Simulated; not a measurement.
# SiC (model cell, started as CsCl type): phonon inputs changed

Wanted: the effect of changed and faulty phonon settings on SiC (model cell, started as CsCl type).

Main program and level: unnamed code; DFT PBEsol, scalar-relativistic, plane waves, norm-conserving pseudopotentials.

The structure was built from a prototype and need not be the compound's stable phase.

## 1. Set-up

It takes space group Pm-3m (No. 221, cubic). Conventional cell: a = 2.622 Å, b = 2.622 Å, c = 2.622 Å, α = 90.00°, β = 90.00°, γ = 90.00°. Nearest to Si lie 8 C at 2.27 Å. Nearest to C lie 8 Si at 2.27 Å. Farther neighbours are not listed.

## 2. Linear response at the zone centre

The cell comes from relaxations at this level that are not shown. The zone centre comes first: it holds the modes that light can see, as far as symmetry allows. No field response is asked, since the mesh shows no gap.

Input file input.yaml:

```yaml
crystal:
  lattice:
    - [2.6224102767, 0.0, 0.0]
    - [0.0, 2.6224102767, 0.0]
    - [0.0, 0.0, 2.6224102767]
  atoms:
    - { symbol: Si, position: [0.0, 0.0, 0.0] }
    - { symbol: C, position: [0.5, 0.5, 0.5] }
kpoints:
  mp_grid: { grid: [16, 16, 16] }
hamiltonian:
  xc: pbesol
  pseudopotentials: { kind: nc }
scf:
  occupations: { method: methfessel_paxton, width: 0.2 }
output:
  eigenvalues: true
phonons:
  method: dfpt
```

Command:

```
$ dft run input.yaml --threads 4 --pin off --max-ram 10240MiB --backend cpu --events-out ev --progress --plain --runs-dir out
```

Numbers of over 12 decimals in the logs are rounded to 6 here.

The program printed:

```text
Engine: dft, aarch64-unknown-linux-gnu
Pseudopotentials: kind: nc
Pseudopotential: Si, nc, valence charge 4, recommended cutoff 489.804952 eV (normal), Si.nc.paw (PseudoDojo's, or run here from an input of PseudoDojo's: the run reads no file of this project's for it)
Pseudopotential: C, nc, valence charge 4, recommended cutoff 1115.666836 eV (normal), C.nc.paw (PseudoDojo's, or run here from an input of PseudoDojo's: the run reads no file of this project's for it)
Functional definition: PBEsol
  exchange = pbesol_x
  correlation = pbesol_c
Crystal: 2 atoms, lattice volume = 18.034 Å³
Basis set: ecut = 1115.666836 eV, 1551 PW (Γ), exchange–correlation on 60×60×60 points (8 copies of the dense FFT grid, shifted against one another)
Bands: 8, of which v1, the nominal top of the filled ones, is band 4 counted from 1 (3 counted from 0)
Symmetry: 48 space group operations
k-points: 405 of 4096 (irreducible under 8 space group operations, time reversal used)
Non-local potential: Si, projectors of the file, l = 0: 2, l = 1: 2, l = 2: 2
Non-local potential: C, projectors of the file, l = 0: 2, l = 1: 2
Initial density: superposition of atomic densities (chi_scale 0.1, normalization cell, long waves kept (reshape's long-wave potential 0.00 eV rms))
Initial wavefunctions: pseudopotential atomic-orbital guess
Functional: x = pbesol(κ = 0.804, μ = 0.123457), c = pbesol(β = 0.046)
SCF iter   1: F=—  HF=-275.370357 eV  |F-HF|=—  |Δ(HF+E_count)|=         —  Δρ=6.21e-2  dr2=9.84e-1  ethr=3.10e-3  ⟨swp⟩=5.2  Hψ=23655  notcnv=0
preconditioner: auto → none  [metal: Δε(μ)=0.024 eV  Ē_g=12.789 eV  σ=0.200 eV  W_gap=0.10  n_scr=0 (ndim 8)  ℏωp=24.7 eV  f_vac=0.000  D(μ)=0.95/eV (n_scr^D=6)]
SCF iter   2: F=—  HF=-275.155556 eV  |F-HF|=—  |Δ(HF+E_count)|=   2.15e-1  S|Δr|=    0.00e0  Δρ=3.51e-2  dr2=2.23e-1  ethr=3.10e-3  ⟨swp⟩=5.4  Hψ=40776  notcnv=0
automatic band count: the SCF goes on with 12 bands, as 8 were too few: they end inside the smearing window of the response
SCF iter   3: F=—  HF=-275.095750 eV  |F-HF|=—  |Δ(HF+E_count)|=   5.98e-2  S|Δr|=    0.00e0  Δρ=9.32e-3  dr2=8.59e-3  ethr=2.78e-3  ⟨swp⟩=1.5  Hψ=8612  notcnv=0  defer=347
SCF iter   4: F=—  HF=-275.093229 eV  |F-HF|=—  |Δ(HF+E_count)|=   2.52e-3  S|Δr|=    0.00e0  Δρ=5.87e-4  dr2=3.43e-5  ethr=1.07e-4  ⟨swp⟩=2.0  Hψ=5391  notcnv=0  defer=347
SCF iter   5: F=—  HF=-275.093222 eV  |F-HF|=—  |Δ(HF+E_count)|=   6.66e-6  S|Δr|=    0.00e0  Δρ=1.13e-4  dr2=1.09e-6  ethr=4.28e-7  ⟨swp⟩=2.2  Hψ=5349  notcnv=0  defer=347
SCF iter   6: F=—  HF=-275.093223 eV  |F-HF|=—  |Δ(HF+E_count)|=   1.90e-7  S|Δr|=    0.00e0  Δρ=1.76e-5  dr2=2.52e-8  ethr=1.36e-8  ⟨swp⟩=1.3  Hψ=4010  notcnv=0  defer=347
SCF iter   7: F=—  HF=-275.093223 eV  |F-HF|=—  |Δ(HF+E_count)|=   1.77e-9  S|Δr|=    0.00e0  Δρ=1.43e-6  dr2=1.60e-10  ethr=3.15e-10  ⟨swp⟩=1.7  Hψ=4517  notcnv=0  defer=347
SCF iter   8: F=-275.093223 eV  HF=-275.093223 eV  |F-HF|=1.14e-13  |Δ(HF+E_count)|=  5.34e-12  S|Δr|=    0.00e0  Δρ=5.67e-8  dr2=2.41e-13  ethr=1.00e-12  ⟨swp⟩=10.0  Hψ=23276  notcnv=0
SCF 1 converged in 8 iterations: F = -275.093223 eV  dr2 = 2.41e-13
DFPT response loops at Γ: preconditioner auto → Kerker (q_TF=auto, 2.383 Å⁻¹) (partly filled bands, converged f_vac=0.000); β = 1.00, the filter's whole step (`scf.mixing.beta` (0.50) is not read by the response loops under this deck's `scf.mixing.preconditioner`; to damp them name `kerker` or `kerker_dos`, under which they read `scf.mixing.beta`, and type it under 1.00, their step now; both keys bind the ground state too); Broyden in place of MSR1
SCF converged after 8 iterations
Stability not checked: this state was not tested for a lower state beside it, because cold or Methfessel-Paxton smearing, or corrected tetrahedra, fill the levels in a way that the test cannot read (fill_not_monotonic; see scf.lower_state_search)
Free energy (F): -275.093223 eV
Harris-Foulkes:  -275.093223 eV  (|F-HF|=1.14e-13)
Internal energy: -275.092049 eV  (E = F + TS)
E sigma→0 (E₀):  -275.092929 eV
Entropy (-TS):   -0.001173 eV (-0.587 meV/atom)
Fermi energy:    13.064412 eV
--- Per-component energies (eV) ---
  E_band       = 50.270005
  E_kinetic    = 149.154753
  E_local      = -31.700370  (includes V_loc(G=0)·N_el)
  E_nonlocal   = 13.233321
  E_hartree    = 13.881687
  E_xc         = -99.933154
  E_vxc        = -108.181072  (∫ρ·V_xc dr)
  E_ewald      = -319.728286
  E_smearing   = -0.001173  (= −TS)
  E_closure    = 0.000000  (closes the sum)
  Σ components = -275.093223   (vs F -275.093223, Δ=0.00e0)
--- Band table (eV; the first three rows and the last of 405) ---
  k-point 0: bands = [-4.7257, 11.9113, 11.9113, 11.9113, 14.8586, 17.9244, 17.9244, 26.0528, ... 4 higher]
  k-point 1: bands = [-4.6493, 11.1151, 11.9668, 11.9668, 15.1663, 18.0013, 18.4862, 25.8531, ... 4 higher]
  k-point 2: bands = [-4.4204, 9.5365, 12.1306, 12.1306, 15.5807, 18.2304, 19.7869, 25.2822, ... 4 higher]
  k-point 404: bands = [6.1278, 8.5139, 8.5139, 8.5139, 11.4442, 11.4442, 11.4442, 13.9515, ... 4 higher]
--- Phonons (Γ-DFPT): 2 representative perturbations + reference, on 405 of 4096 k-points (Σ response iterations 6) ---
  k mesh reduced under 8 symmetry operations, with k and −k counted as one. Each operation leaves every solved perturbation unchanged. A smaller set is not used because it would not reduce the number of displacements times k-points to solve
  ASR residual: 1.662e-5 → 0.000e0 eV/Å²; symmetrization residual: 1.290e-6 eV/Å²
  ASR residual per site (eV/Å²): 1.55e-5 1.66e-5
  Γ frequencies (cm⁻¹): -343.03 -343.03 -343.03 0.00 0.00 0.00
  non-analytic LO–TO correction: not included (Born effective charges unavailable; polar crystals: no LO–TO splitting at Γ)
```

Run time: 14 s. Hardware: 4 threads of Arm Neoverse V1, shared host; peak memory 0.95 GiB.

Reading the cycles: dr2 is the Hartree energy of the density residual (eV), the measure of convergence; HF is the Harris–Foulkes estimate of the energy, which meets the free energy F at convergence.

Numbers from this step:

* volume per atom: 9.017 Å³
* gap on the k-mesh: 0 eV
* sum-rule residual before enforcement: 1.66e-5 eV/Å²
* point group: m-3m
* highest optical mode at the zone centre (no LO-TO term): -343.0 cm⁻¹
* lowest optical zone-centre mode: -343.0 cm⁻¹

Patterns of degenerate modes are one choice out of their space. The modes at Γ (shares of kinetic energy by element, %) (negative means imaginary):

```csv
mode,frequency (cm⁻¹),symmetry,Si %,C %
1,-343.0,T1u,30,70
2,-343.0,T1u,30,70
3,-343.0,T1u,30,70
4,0.0,acoustic,70,30
5,0.0,acoustic,70,30
6,0.0,acoustic,70,30
```

Displacements in mode 3 (-343.0 cm⁻¹), the largest set to 1:
```
Si1  0.00  0.00 -0.43
C2   0.00  0.00  1.00
```

Before it was imposed, the acoustic sum rule was missed by 1.7e-5 eV/Å². Small misses are needed for a sound result but don't prove that mesh and cutoff are converged. The lowest optical mode is imaginary, 343.0i cm⁻¹, so the energy falls along it.

## 3. Response at finite wavevector

Stability and thermal properties need the whole zone. Linear response on a 4×4×4 q mesh gives force constants as far as a supercell of that size would.

input.yaml, as its differences from that of step 2:

```diff
@@ -19 +19,8 @@
   method: dfpt
+  qmesh: [4, 4, 4]
+  temperatures: { t_max: 1000, t_step: 50 }
+  qpath:
+    path:
+      - [[0.0, 0.0, 0.0], [0.0, 0.5, 0.0], [0.5, 0.5, 0.0], [0.0, 0.0, 0.0], [0.5, 0.5, 0.5], [0.0, 0.5, 0.0]]
+      - [[0.5, 0.5, 0.5], [0.5, 0.5, 0.0]]
+    npoints: 10
```

The program printed:

```text
[...]
Crystal: 2 atoms, lattice volume = 18.034 Å³
Basis set: ecut = 1115.666836 eV, 1551 PW (Γ), exchange–correlation on 60×60×60 points (8 copies of the dense FFT grid, shifted against one another)
Bands: 8, of which v1, the nominal top of the filled ones, is band 4 counted from 1 (3 counted from 0)
Symmetry: 48 space group operations
k-points: 165 of 4096
[...]
SCF iter   1: F=—  HF=-275.370358 eV  |F-HF|=—  |Δ(HF+E_count)|=         —  Δρ=6.22e-2  dr2=9.84e-1  ethr=3.10e-3  ⟨swp⟩=5.2  Hψ=9663  notcnv=0
[...]
SCF iter   8: F=-275.093223 eV  HF=-275.093223 eV  |F-HF|=1.71e-13  |Δ(HF+E_count)|=  7.96e-12  S|Δr|=    0.00e0  Δρ=5.78e-8  dr2=2.53e-13  ethr=1.00e-12  ⟨swp⟩=10.0  Hψ=9549  notcnv=0
SCF 1 converged in 8 iterations: F = -275.093223 eV  dr2 = 2.53e-13
[...]
iter 1 solved again at ethr=2.76e-9 eV; its pass at ethr=3.10e-3 eV (dr2=2.20e-7 eV) is discarded
SCF iter   1: F=—  HF=-275.093223 eV  |F-HF|=—  |Δ(HF+E_count)|=         —  Δρ=1.02e-7  dr2=1.44e-12  ethr=2.76e-9  ⟨swp⟩=3.4  Hψ=14310  notcnv=0
eigensolver tolerance schedule: the retry pair's looser diagonalisation over-reported the residual by 152723.01 of it (diagonalisation noise at 0.16 of the residual, at the tolerance the schedule requests for it); recorded, not acted on — ethr = c·dr2/N_el stays at c = 1.0e-1
[...]
SCF iter   2: F=-275.093223 eV  HF=-275.093223 eV  |F-HF|=5.68e-13  |Δ(HF+E_count)|=   1.20e-8  S|Δr|=    0.00e0  Δρ=5.90e-8  dr2=7.82e-13  ethr=1.00e-12  ⟨swp⟩=4.8  Hψ=5889  notcnv=0
SCF 2 converged in 2 iterations: F = -275.093223 eV  dr2 = 7.82e-13
phonons: the bands overlap, so this run is a metal and interpolates without the dipole-dipole term. If the crystal is really an insulator or semiconductor, its LO-TO splitting is missing
NSCF: frozen V_eff on 165 k-points
[...]
DFPT response loops at q = (0, 0, 0) (fractional): preconditioner auto → Kerker (q_TF=auto, 2.383 Å⁻¹) (partly filled bands, converged f_vac=0.000); β = 1.00, the filter's whole step (`scf.mixing.beta` (0.50) is not read by the response loops under this deck's `scf.mixing.preconditioner`; to damp them name `kerker` or `kerker_dos`, under which they read `scf.mixing.beta`, and type it under 1.00, their step now; both keys bind the ground state too); Broyden in place of MSR1
[...]
SCF converged after 8 iterations
[...]
Free energy (F): -275.093223 eV
[...]
Internal energy: -275.092049 eV  (E = F + TS)
E sigma→0 (E₀):  -275.092929 eV
Entropy (-TS):   -0.001173 eV (-0.587 meV/atom)
Fermi energy:    13.064412 eV
[...]
--- Band table (eV; the first three rows and the last of 165) ---
  k-point 0: bands = [-4.7257, 11.9113, 11.9113, 11.9113, 14.8586, 17.9244, 17.9244, 26.0528, ... 4 higher]
  k-point 1: bands = [-4.6493, 11.1151, 11.9668, 11.9668, 15.1663, 18.0013, 18.4862, 25.8531, ... 4 higher]
  k-point 2: bands = [-4.4204, 9.5365, 12.1306, 12.1306, 15.5807, 18.2304, 19.7869, 25.2822, ... 4 higher]
  k-point 164: bands = [6.1278, 8.5139, 8.5139, 8.5139, 11.4442, 11.4442, 11.4442, 13.9515, ... 4 higher]
--- Phonons (Γ-DFPT): 2 representative perturbations + reference (Σ response iterations 5) ---
  ASR residual: 2.384e-5 → 0.000e0 eV/Å²; symmetrization residual: 8.596e-8 eV/Å²
  ASR residual per site (eV/Å²): 2.38e-5 1.19e-5
  Γ frequencies (cm⁻¹): -343.03 -343.03 -343.03 0.00 0.00 0.00
--- Phonons (arbitrary-q DFPT): 10 irreducible q on the 4×4×4 mesh ---
  q = [0.0000, 0.0000, 0.0000] (star 1, of the zone-centre solve; hermiticity 4.72e-8, symmetrization 1.95e-15): -343.03 -343.03 -343.03 0.00 0.00 0.00
  q = [0.0000, 0.0000, 0.2500] (star 6, 4 solved perturbations in 4032 linear systems a pass and spin channel, the states on 1296 of 4096 k-point pairs; hermiticity 2.40e-7, symmetrization 6.78e-14, the responses' own estimated error 7.0e-5 eV/Å²): -366.41 -366.41 -176.52 -129.81 -129.81 248.44
[...]
q = [0.0000, 0.2500, -0.5000] (star 12, 6 solved perturbations on 1296 of 4096 k-point pairs; hermiticity 2.19e-7, symmetrization 1.99e-15, the responses' own estimated error 4.4e-5 eV/Å²): -590.34 -288.42 -218.47 77.84 250.35 299.25
[...]
sum rule: each row above includes the acoustic sum rule's correction from the zone centre's row sums; it moved no ω² by more than (0.52 cm⁻¹)²
  mesh force constants: q→R imaginary residual 3.10e-18; ASR residual 2.384e-5 → 0.000e0 eV/Å²; symmetrization residual 3.553e-15 eV/Å²
  interpolated dispersion: 62 rows × 6 modes
  density of states and harmonic sums: on the 24×24×24 q-mesh, interpolated from the force constants of a 4×4×4 supercell (no non-analytic term)
  largest difference from the sums on the solved wave vectors: F 8.65e-3 eV, S 1.15e-5 and C_V 5.31e-6 eV/K
  zero-point energy: 0.036235 eV/cell   skipped modes (ω ≤ 0): 1485, of them read as no rigid motion or as one in doubt: 1482 (3.329e0 modes/cell left out, lowest -794.66 cm⁻¹)   left out of the sums: 5.55e-1 of the cell's modes: C_V's classical limit lies that fraction below 3 k_B per atom; for a crystal, a wire or a layer, F and S can be off by more, and a phonons.interpolated_qmesh denser along its periods is the remedy for the sampling
```

Elapsed: 3.8 min, on 4 threads; peak memory 3.5 GiB.

Numbers from this step:

```yaml
sum_rule_residual_before_enforcement: 2.38e-5 eV/Å²
lowest_frequency_on_the_path: -794.7 cm⁻¹
highest_frequency_on_the_path_or_at_a_solved_wavevector: 428.8 cm⁻¹
lowest_mode_on_the_q_mesh_acoustic_modes_at_gamma_apart: -794.7 cm⁻¹
```

Frequencies (cm⁻¹) solved at each irreducible wavevector; negative means imaginary. Frequencies by wavevector, by row:

```csv
q in reciprocal lattice units,star,mode 1,mode 2,mode 3,mode 4,mode 5,mode 6
0 0 0,1,-343,-343,-343,0,0,0
0 0 0.25,6,-366.4,-366.4,-176.5,-129.8,-129.8,248.4
0 0 -0.5,3,-445,-445,-186.8,-186.8,194.7,291.2
0 0.25 0.25,12,-441.5,-313.4,-251.8,-182.2,185,230.4
0 0.25 -0.5,12,-590.3,-288.4,-218.5,77.8,250.3,299.2
0 -0.5 -0.5,3,-794.7,-243.4,-60,-60,327.4,327.4
0.25 0.25 0.25,8,-512.6,-257.8,-257.8,179.8,179.8,189.2
0.25 0.25 -0.5,12,-479.7,-198.1,-26.3,112,270.8,303.6
0.25 -0.5 -0.5,6,-393.1,91.2,188.2,188.2,320.7,320.7
-0.5 -0.5 -0.5,1,259.5,259.5,259.5,428.8,428.8,428.8
```

Symmetry leaves 10 wavevectors to solve. The lowest mode among them, the acoustic zeros apart, lies at q = (0, -0.5, -0.5) and is imaginary, 794.7i cm⁻¹, so the energy falls along it.

## 4. Test: Raman by displacements

The change under test: Raman by displacements. Against the base run the input also has a cap on SCF iterations.

input.yaml, the sections that differ from step 3:

```yaml
scf:
  occupations: { method: methfessel_paxton, width: 0.2 }
  max_iter: 80
phonons:
  method: fd
  supercell: [1, 1, 1]
  raman: true
# crystal, kpoints, hamiltonian, output: as in step 3
```

The program printed:

```text
Error: invalid value for `phonons.raman`: set with method: fd — Raman tensors are formed of the response to a field inside a basis, which finite displacements do not solve; remove raman or use method: dfpt
```

Run time: 0.02 s. Hardware: 4 threads; peak memory 0.031 GiB.

The program refused the input before any cycle.

The program's message: “Error: invalid value for `phonons.raman`: set with method: fd — Raman tensors are formed of the response to a field inside a basis, which finite displacements do not solve; remove raman or use method: …”

The fault put into the input: Raman tensors asked of finite displacements.

[end of part 1 of 2]

[Logs are printed without paths, hosts, clocks, repeated set-up lines and the standing remarks that a program may print on its own settings, such as how far it seeks lower states.]

[Hosts, paths, dates, database ids (printed as entryN), source tags and the programs' standing remarks are cut or masked in the printed files.]
